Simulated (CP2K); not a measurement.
**Core excitations of 2-ethynylpyridine**

Where do the core excitations of 2-ethynylpyridine lie (N K edge), and which settings decide that?

Method: linear-response TDDFT with core-valence separation, all-electron GAPW, in CP2K 2026.2.

**1. The structure**

Bond lengths: C1–C2 1.201 Å, C2–C3 1.429 Å, C3–C4 1.387 Å, C4–C5 1.392 Å, C5–C6 1.391 Å, C6–C7 1.386 Å, C3–N8 1.351 Å, C7–N8 1.350 Å, C1–H9 1.065 Å, C4–H10 1.084 Å, C5–H11 1.086 Å, C6–H12 1.084 Å, C7–H13 1.086 Å. Angles: C1–C2–C3 179.9°, C2–C1–H9 179.3°, C2–C3–C4 121.2°, C2–C3–N8 114.9°, C4–C3–N8 123.9°, C3–C4–C5 118.1°, C3–C4–H10 121.1°, C5–C4–H10 120.8°, C4–C5–C6 119.3°, C4–C5–H11 120.3°, C6–C5–H11 120.4°, C5–C6–C7 118.3°, C5–C6–H12 121.1°, C7–C6–H12 120.6°.

**2. Relaxing the start structure**

The start structure is a rough guess, built from the bonding pattern.

run.inp

```
&GLOBAL
  PROJECT mol
  RUN_TYPE GEO_OPT
  PRINT_LEVEL LOW
  PREFERRED_DIAG_LIBRARY SCALAPACK
&END GLOBAL
&MOTION
  &GEO_OPT
    OPTIMIZER BFGS
    MAX_ITER 60
    MAX_FORCE 6.0E-4
    MAX_DR 6.0E-3
    RMS_DR 3.0E-3
  &END GEO_OPT
&END MOTION
&FORCE_EVAL
  &DFT
    BASIS_SET_FILE_NAME BASIS_MOLOPT_UZH
    POTENTIAL_FILE_NAME POTENTIAL_UZH
    CHARGE 0
    &MGRID
      CUTOFF 320
      REL_CUTOFF 40
    &END MGRID
    &SCF
      EPS_SCF 1.0E-6
      MAX_SCF 60
    &END SCF
    &XC
      &XC_FUNCTIONAL PBE
      &END XC_FUNCTIONAL
    &END XC
  &END DFT
  &SUBSYS
    &CELL
      ABC 15 15 15
      PERIODIC XYZ
    &END CELL
    &TOPOLOGY
      &CENTER_COORDINATES
      &END CENTER_COORDINATES
    &END TOPOLOGY
    &COORD
      C     3.244000   -0.732100   -0.416100
      C     2.073700   -0.503400   -0.271200
      C     0.680700   -0.234900   -0.099400
      C     0.221300    1.052900    0.135100
      C    -1.148800    1.242400    0.293100
      C    -2.000900    0.145900    0.211300
      C    -1.445300   -1.101900   -0.026300
      N    -0.121600   -1.318300   -0.183900
      H     4.278500   -0.947800   -0.546200
      H     0.908200    1.889700    0.194000
      H    -1.547400    2.235800    0.478100
      H    -3.072800    0.259600    0.329800
      H    -2.069700   -1.987900   -0.098400
    &END COORD
    &KIND C
      BASIS_SET TZV2P-MOLOPT-PBE-GTH-q4
      POTENTIAL GTH-PBE-q4
    &END KIND
    &KIND N
      BASIS_SET TZV2P-MOLOPT-PBE-GTH-q5
      POTENTIAL GTH-PBE-q5
    &END KIND
    &KIND H
      BASIS_SET TZV2P-MOLOPT-PBE-GTH-q1
      POTENTIAL GTH-PBE-q1
    &END KIND
  &END SUBSYS
&END FORCE_EVAL
```

Command:

```bash
$ OMP_NUM_THREADS=2 cp2k.psmp -i run.inp -o run.out
```

Numbers of over 12 decimals in the logs are rounded to 6 here.

The program printed:

```text
 [... set-up and first SCF ...]
    21 DIIS/Diag.  0.14E-05    1.7     0.00000084       -52.6377647424  4.76E-13
  *** SCF run converged in    21 steps ***
  Electronic density on regular grids:        -38.0000000001       -0.0000000001
  Core density on regular grids:               37.9999999971       -0.0000000029
  Total charge density on r-space grids:       -0.0000000029
  Total charge density g-space grids:          -0.0000000029
  Overlap energy of the core charge distribution:               1.83179e-05
[...]
Total charge density on r-space grids:       -0.0000000023
  Total charge density g-space grids:          -0.0000000023
  Overlap energy of the core charge distribution:               1.43791e-05
  Self energy of the core charge distribution:               -125.201044
  Core Hamiltonian energy:                                     38.704551
  Hartree energy:                                              50.213735
  Exchange-correlation energy:                                -16.356455
  Total energy:                                               -52.639200
 ENERGY| Total FORCE_EVAL ( QS ) energy [hartree]            -52.639200
```

Wall time 4.5 min (2 threads of Arm Neoverse V2, shared host); peak memory 1.6 GiB.

The optimisation converged. Bond lengths (Å): C1–C2 1.214, C2–C3 1.432, C3–C4 1.409, C3–N8 1.356, C4–C5 1.393, C5–C6 1.396, C6–C7 1.399, C7–N8 1.341, C–H 1.069 to 1.093.

**3. N K edge, PBEh(45%), aug-cc-pVDZ**

One atom of each bonding pattern is excited: N8 (bonded to 2 C).

run.inp

```
&GLOBAL
  PROJECT mol
  RUN_TYPE ENERGY
  PRINT_LEVEL LOW
  PREFERRED_DIAG_LIBRARY SCALAPACK
&END GLOBAL
&FORCE_EVAL
  &DFT
    BASIS_SET_FILE_NAME EMSL_BASIS_SETS
    POTENTIAL_FILE_NAME POTENTIAL
    AUTO_BASIS RI_XAS MEDIUM
    CHARGE 0
    &MGRID
      CUTOFF 300
      REL_CUTOFF 50
      NGRIDS 5
    &END MGRID
    &QS
      METHOD GAPW
    &END QS
    &POISSON
      PERIODIC NONE
      PSOLVER WAVELET
    &END POISSON
    &SCF
      SCF_GUESS ATOMIC
      EPS_SCF 1.0E-07
      MAX_SCF 60
    &END SCF
    &XC
      &XC_FUNCTIONAL
        &HYB_GGA_XC_PBEH
          _BETA 0.45
        &END HYB_GGA_XC_PBEH
      &END XC_FUNCTIONAL
      &HF
        FRACTION 0.45
        &MEMORY
          MAX_MEMORY 4800
        &END MEMORY
      &END HF
    &END XC
    &XAS_TDP
      &DONOR_STATES
        DEFINE_EXCITED BY_INDEX
        ATOM_LIST 8
        STATE_TYPES 1s
        N_SEARCH 8
        LOCALIZE
      &END DONOR_STATES
      TAMM_DANCOFF T
      N_EXCITED 30
      GRID N 150 200
      &KERNEL
        RI_REGION 3
        &XC_FUNCTIONAL
          &HYB_GGA_XC_PBEH
            _BETA 0.45
          &END HYB_GGA_XC_PBEH
        &END XC_FUNCTIONAL
        &EXACT_EXCHANGE
          FRACTION 0.45
        &END EXACT_EXCHANGE
      &END KERNEL
    &END XAS_TDP
    &LOCALIZE
    &END LOCALIZE
  &END DFT
  &SUBSYS
    &CELL
      ABC 16 16 16
      PERIODIC NONE
    &END CELL
    &TOPOLOGY
      &CENTER_COORDINATES
      &END CENTER_COORDINATES
    &END TOPOLOGY
    &COORD
      C     3.272574   -0.699290   -0.412241
      C     2.079331   -0.513988   -0.285740
      C     0.678194   -0.269591   -0.118092
      C     0.217403    1.037387    0.135234
      C    -1.149730    1.245426    0.302575
      C    -2.011046    0.150001    0.219476
      C    -1.459785   -1.110231   -0.036319
      N    -0.150162   -1.339977   -0.208124
      H     4.320272   -0.879585   -0.528624
      H     0.929941    1.858386    0.196632
      H    -1.534724    2.246512    0.496015
      H    -3.086753    0.264240    0.348109
      H    -2.105516   -1.989288   -0.108902
    &END COORD
    &KIND C
      BASIS_SET aug-cc-pVDZ
      POTENTIAL ALL
    &END KIND
    &KIND N
      BASIS_SET aug-cc-pVDZ
      POTENTIAL ALL
    &END KIND
    &KIND H
      BASIS_SET aug-cc-pVDZ
      POTENTIAL ALL
    &END KIND
  &END SUBSYS
&END FORCE_EVAL
```

The program printed:

```text
[banner, memory and clock lines left out]
 [... set-up lines ...]
 [... banner ...]
 TOTAL NUMBERS AND MAXIMUM NUMBERS
  Total number of            - Atomic kinds:                                   3
                             - Atoms:                                         13
                             - Shell sets:                                    89
                             - Shells:                                        97
                             - Primitive Cartesian functions:                171
                             - Cartesian basis functions:                    245
                             - Spherical basis functions:                    229
  Maximum angular momentum of the orbital basis functions:                     2
 SCF PARAMETERS         Density guess:                                    ATOMIC
                        max_scf:                                              60
                        max_scf_history:                                       0
                        max_diis:                                              4
                        eps_scf:                                        1.00E-07
                        eps_scf_history:                                0.00E+00
                        eps_diis:                                       1.00E-01
                        eps_eigval:                                     1.00E-05
                        level_shift [a.u.]:                             0.000000
                        Mixing method:                           DIRECT_P_MIXING
                        No outer SCF
 Extrapolation method: initial_guess
 Number of electrons:                                                         54
 Number of occupied orbitals:                                                 27
 Number of molecular orbitals:                                                27
 Number of orbital functions:                                                229
 Number of independent orbital functions:                                    229
 SCF WAVEFUNCTION OPTIMIZATION
  Step     Update method      Time    Convergence         Total energy    Change
     1 P_Mix/Diag. 0.40E+00   23.5     7.19633566      -326.5125595183 -3.27E+02
     2 P_Mix/Diag. 0.40E+00    5.5     3.88176182      -325.2673454099  1.25E+00
     3 P_Mix/Diag. 0.40E+00    5.6     2.29607445      -324.6938447055  5.74E-01
     4 P_Mix/Diag. 0.40E+00    6.0     1.42951267      -324.4163281846  2.78E-01
     5 P_Mix/Diag. 0.40E+00    5.9     0.91264343      -324.2746669930  1.42E-01
     6 P_Mix/Diag. 0.40E+00    6.0     0.59086870      -324.1989034467  7.58E-02
     7 P_Mix/Diag. 0.40E+00    5.8     0.38549532      -324.1568827536  4.20E-02
     8 P_Mix/Diag. 0.40E+00    5.6     0.25269675      -324.1329556598  2.39E-02
     9 P_Mix/Diag. 0.40E+00    5.7     0.16617502      -324.1190828203  1.39E-02
    10 P_Mix/Diag. 0.40E+00    5.7     0.10955039      -324.1109422221  8.14E-03
    11 P_Mix/Diag. 0.40E+00    5.8     0.07237647      -324.1061277946  4.81E-03
    12 DIIS/Diag.  0.38E-03    5.7     0.05725679      -324.1032661005  2.86E-03
    13 DIIS/Diag.  0.14E-04    6.2     0.00006848      -324.0990171920  4.25E-03
    14 DIIS/Diag.  0.52E-05    6.2     0.00002709      -324.0990171928 -8.33E-10
    15 DIIS/Diag.  0.32E-05    5.8     0.00001271      -324.0990171930 -1.27E-10
    16 DIIS/Diag.  0.64E-06    5.7     0.00000495      -324.0990171930 -2.31E-11
    17 DIIS/Diag.  0.41E-06    5.9     0.00000091      -324.0990171930 -1.31E-12
    18 DIIS/Diag.  0.38E-06    5.9     0.00000038      -324.0990171930 -5.68E-14
    19 DIIS/Diag.  0.12E-06    5.7     0.00000023      -324.0990171930 -5.12E-13
    20 DIIS/Diag.  0.75E-07    5.7     0.00000004      -324.0990171930  3.41E-13
  *** SCF run converged in    20 steps ***
  Electronic density on regular grids:        -39.1027679888       14.8972320112
  Core density on regular grids:               54.0000000000       -0.0000000000
  Hard and soft densities (Lebedev):         -316.8273993980     -301.9301668507
  Total Rho_soft + Rho1_hard - Rho1_soft      -54.0000005361
  Total charge density (r-space):              -0.0000005361
  Total Rho_soft + Rho0_soft (g-space):        -0.0000006089
  Overlap energy of the core charge distribution:               6.25565e-05
  Self energy of the core charge distribution:               -258.641173
  Core Hamiltonian energy:                                    -56.695403
  Hartree energy:                                             102.958692
  Exchange-correlation energy:                                -10.077958
  Hartree-Fock Exchange energy:                               -20.050025
  GAPW| Exc from hard and soft atomic rho1:                   -16.143004
  GAPW| local Eh = 1 center integrals:                        -65.450209
  Total energy:                                              -324.099017
  !===========================================================================!
  !                              XAS TDP                                      !
  !    Starting TDDFPT driven X-rays absorption spectroscopy calculations     !
  !===========================================================================!
  # Create and initialize the XAS_TDP environment
 LOCALIZE| The spread relative to a set of orbitals is computed
 LOCALIZE| Orbitals to be localized: Those with index between          1 and        8
 LOCALIZE| Spread defined by the Berry phase operator
 LOCALIZE| Optimal unitary transformation generated by Jacobi algorithm
  XAS_TDP| Reference calculation: Restricted Closed-Shell Kohn-Sham
  XAS_TDP| Tamm-Dancoff Approximation (TDA): On
  XAS_TDP| Transition Dipole Representation: VELOCITY
  XAS_TDP| EPS_PGF_XAS: 1.0E-05 (= EPS_PGF_ORB)
  XAS_TDP| EPS_FILTER: 1.0E-10
  XAS_TDP| Radial Grid(s) Info: Kind,  na,  nr
                                   N, 150, 200
  XAS_TDP| RI Region's Radius:  3.00 Ang
  XAS_TDP| XC Kernel Functional(s) used for the kernel:
 [... set-up lines ...]
  XAS_TDP| Exact Exchange Kernel: Yes
  EXACT_EXCHANGE| Scale: 0.450
  EXACT_EXCHANGE| Potential : Coulomb
  EXACT_EXCHANGE| EPS_SCREENING: 1.0E-08
  XAS_TDP| Overlap matrix occupation:  1.00
  # Localizing core orbitals for better identification
    Spread Functional     sum_in -w_i ln(|z_in|^2)    sum_in w_i(1-|z_in|^2)
                          sum_in w_i(1-|z_in|^2)/n
    Initial Spread (Berry) :                 1.7463299243        1.7356168899
                                             0.2169521112
    Localization by iterative Jacobi rotation
    Localization  for spin   1 converged in      2 iterations
    Spread Functional     sum_in -w_i ln(|z_in|^2)    sum_in w_i(1-|z_in|^2)
                          sum_in w_i(1-|z_in|^2)/n
    Total Spread (Berry) :                   0.7601581756        0.7596337622
                                             0.0949542203
  # Diagonalize localized MOs wrt the KS matrix in the subspace of each excited
    atom for better donor state identification.
  # Assign the relevant subset of the    8  lowest energy MOs to excited atoms
                    Associated    Associated        Distance to   MO spread (Ang^2)
  Spin  MO index    atom index     atom kind    MO center (Ang)   -w_i ln(|z_ij|^2)
     1         1             8             N          1.840E-04           1.985E-02
  # Integrating the xc kernel on the atomic grids ...
      Excited atom, natoms in RI_REGION:
                 8                    8
  # Computing the RI 3-center Coulomb integrals ...
  # Computing the RI 3-center Exchange integrals for batch    1(/   1) of 1 atoms of kind: N
  # Start of calculations for donor state of type 1s for atom   8 of kind N
    The following localized MO(s) have been associated with the donor state(s)
    based on the overlap with the components of a minimal STO basis:
                                             Spin   MO index     overlap(sum)
                                                1          1          0.99063
    The next best overlap for spin 1 is 0.00000 for MO with index    1
    Mulliken population analysis retricted to the associated MO(s) yields:
                                                  Spin  MO index     charge
                                                     1         1      0.990
    Calculations done:
    First singlet XAS excitation energy (eV):                394.669004
  !===========================================================================!
  !     End of TDDFPT driven X-rays absorption spectroscopy calculations      !
  !===========================================================================!
 ENERGY| Total FORCE_EVAL ( QS ) energy [hartree]           -324.099017
```

Run time: 2.4 min. Hardware: 2 threads; peak memory 3.5 GiB.

229 basis functions. The leading line of an atom is its first one with 35 % of the strongest within 2.5 eV of its lowest line over the strength cut. The first lines with a strength over 0.0015, states within 0.01 eV together:

```csv
atom,energy (eV),states,"strength, one atom"
N8 (bonded to 2 C),394.67,1,0.0509
,399.82,1,0.0041
,401.70,1,0.0032
,402.13,1,0.0038
,402.28,1,0.0031
,402.40,1,0.0042
,403.32,1,0.0022
```

On this uncorrected scale the thresholds (GW2X ionisation energy less its shift, from the run below) lie at N8 400.8 eV; lines above them are discretised continuum.

Broadened with Gaussians of full width 0.5 eV, alike atoms added (oscillator strength per eV; rows of zeros left out):

```
E (eV)    sum
394.00  0.001
394.25  0.014
394.50  0.069
394.75  0.088
395.00  0.029
395.25  0.002
397.25  0.001
399.25  0.001
399.50  0.003
399.75  0.008
400.00  0.008
400.25  0.005
400.50  0.004
400.75  0.005
401.00  0.004
401.25  0.003
401.50  0.005
401.75  0.010
402.00  0.016
402.25  0.022
402.50  0.015
402.75  0.007
403.00  0.008
403.25  0.015
403.50  0.020
403.75  0.027
```

**4. GW2X correction, N K edge**

Changed: GW2X switched on. The orbitals of the earlier run with this functional and basis are copied in, so most of the SCF is skipped.

run.inp, as its differences from that of step 3:

```diff
@@ -25,3 +25,3 @@
     &SCF
-      SCF_GUESS ATOMIC
+      SCF_GUESS RESTART
       EPS_SCF 1.0E-07
@@ -64,2 +64,4 @@
       &END KERNEL
+      &GW2X
+      &END GW2X
     &END XAS_TDP
```

The program printed:

```text
 [... SCF ...]
 Total energy:                                              -324.099017
 [...]
  # Start of calculations for donor state of type 1s for atom   8 of kind N
    The following localized MO(s) have been associated with the donor state(s)
    based on the overlap with the components of a minimal STO basis:
                                             Spin   MO index     overlap(sum)
                                                1          1          0.99063
    The next best overlap for spin 1 is 0.00000 for MO with index    1
    Mulliken population analysis retricted to the associated MO(s) yields:
                                                  Spin  MO index     charge
                                                     1         1      0.990
    - GW2X correction for donor MO with spin  1 and MO index    1:
                             iteration                convergence (eV)
                                     1                       13.737530
                                     2                        4.281292
                                     3                        0.132416
                                     4                        0.000101
      Final GW2X shift for this donor MO (eV):   4.637171
    Calculations done:
    First singlet XAS excitation energy (eV):                399.306176
    Ionization potentials for XPS (GW2X):                    405.482580
  !===========================================================================!
  !     End of TDDFPT driven X-rays absorption spectroscopy calculations      !
  !===========================================================================!
 ENERGY| Total FORCE_EVAL ( QS ) energy [hartree]           -322.383640
```

The job ended after 41 s (2 threads; peak memory 3.7 GiB; 72 s of CPU time).

The closing ENERGY line (-322.384 Ha) differs from the SCF total energy (-324.099 Ha); it is printed after the GW2X step and isn't used here.

Against PBEh(45%) in aug-cc-pVDZ, the leading line moves by +4.64 eV, to 399.31 eV.

```
atom  GW2X shift (eV)  core ionisation energy (eV)  leading line (eV)  term value (eV)
  N8             4.64                       405.48             399.31             6.17
```

(Part 1 of 2 ends here.)

[Banner, clock and machine lines of the logs are left out without a mark of their own.]

[Logs are printed without paths, hosts, clocks, repeated set-up lines and the standing remarks that a program may print on its own settings, such as how far it seeks lower states.]

[Hosts, paths, dates, database ids (printed as entryN), source tags and the programs' standing remarks are cut or masked in the printed files.]
